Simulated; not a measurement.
# Zr2CO2 monolayer: heat capacity C_V against temperature, fitted and tested on a withheld row

System: Zr2CO2 monolayer, 1 C, 2 Zr and 2 O in the cell. Cell as run: a = 3.279, b = 3.279, c = 32.600 Å, angles 90.0, 90.0, 120.0°, 5 atoms. From the study “Lattice dynamics of Zr2CO2 monolayer”.

Method: DFT PBEsol, scalar-relativistic, plane waves, PAW; PAW set soft_1. Settings shared by all rows: cutoff 420 eV, 12×12×1 k-mesh, 6×6×1 q-mesh, fixed occupations, PAW set soft 1. Values taken over the cell's volume include its vacuum. The program's warnings: phonon interpolation lacks quadrupole term and symmetry narrowed by fft grid. Without the field, the optical modes at Γ span 115 to 700 cm⁻¹. In a sheet or slab the interpolated bending branch near Γ is rough, since the rotational sum rule isn't imposed. The starting cell was built on a prototype and not taken from a measurement. These are harmonic frequencies at zero temperature: anharmonic shifts, linewidths and thermal expansion are left out.

Harmonic thermodynamic functions per atom, from the density of states. Interpolated from a 6×6×1 q mesh.

Computed values, one withheld:

```
temperature (K)  heat capacity C_V (J/mol-atom/K)
              0                              0.00
            100                              6.78
            200                             14.67
            300                             19.02
            400                             21.22
            500                             22.43
            600                             23.14
            700                                 ?
            800                             23.89
            900                             24.10
           1000                             24.26
```

Choose a law, fit it, and give the withheld heat capacity C_V (temperature = 700 K).

**Law.** At high temperature the harmonic heat capacity approaches 3R as C_V = 3R (1 − Θ²/20T² + b/T⁴), a parabola in 1/T², with Θ the second-moment Debye temperature. Only rows above 0.85 × 3R are used. In symbols, C_V = c0 + c1 w + c2 w², w = 10⁴/T², with heat capacity C_V in J/mol-atom/K.

**Fit.** Least squares on 6 rows gives c0 = 24.9199, c1 = -67.8969 and c2 = 139.374.

```
temperature (K)         w  computed     fit  computed − fit
            400    0.0625     21.22  21.221          -0.001
            500      0.04     22.43  22.427           0.003
            600  0.027778     23.14  23.141          -0.001
            800  0.015625     23.89  23.893          -0.003
            900  0.012346     24.10  24.103          -0.003
           1000      0.01     24.26  24.255           0.005
```

The intercept, 24.92, stands against 3R = 24.94 J/(mol K). From the linear term, Θ = √(−20 × 10⁴ c1 / c0) = 738 K.

**Prediction.** At temperature = 700 K, w = 0.020408, so the law predicts 23.592 J/mol-atom/K. The computed value is 23.59 J/mol-atom/K, within one unit of its last digit of the prediction. The row lies between fitted rows, so this is an interpolation. The miss is of the size of the rounding of the printed values.

Measured cost: 21 min on 4 threads of Arm Neoverse V2, shared host (DFPT phonons, PBEsol, Zr2CO2, 5 atoms, k-mesh 12×12×1, cutoff 420 eV, q-mesh 6×6×1).

[Logs are printed without paths, hosts, clocks, repeated set-up lines and the standing remarks that a program may print on its own settings, such as how far it seeks lower states.]

[Hosts, paths, dates, database ids (printed as entryN), source tags and the programs' standing remarks are cut or masked in the printed files.]
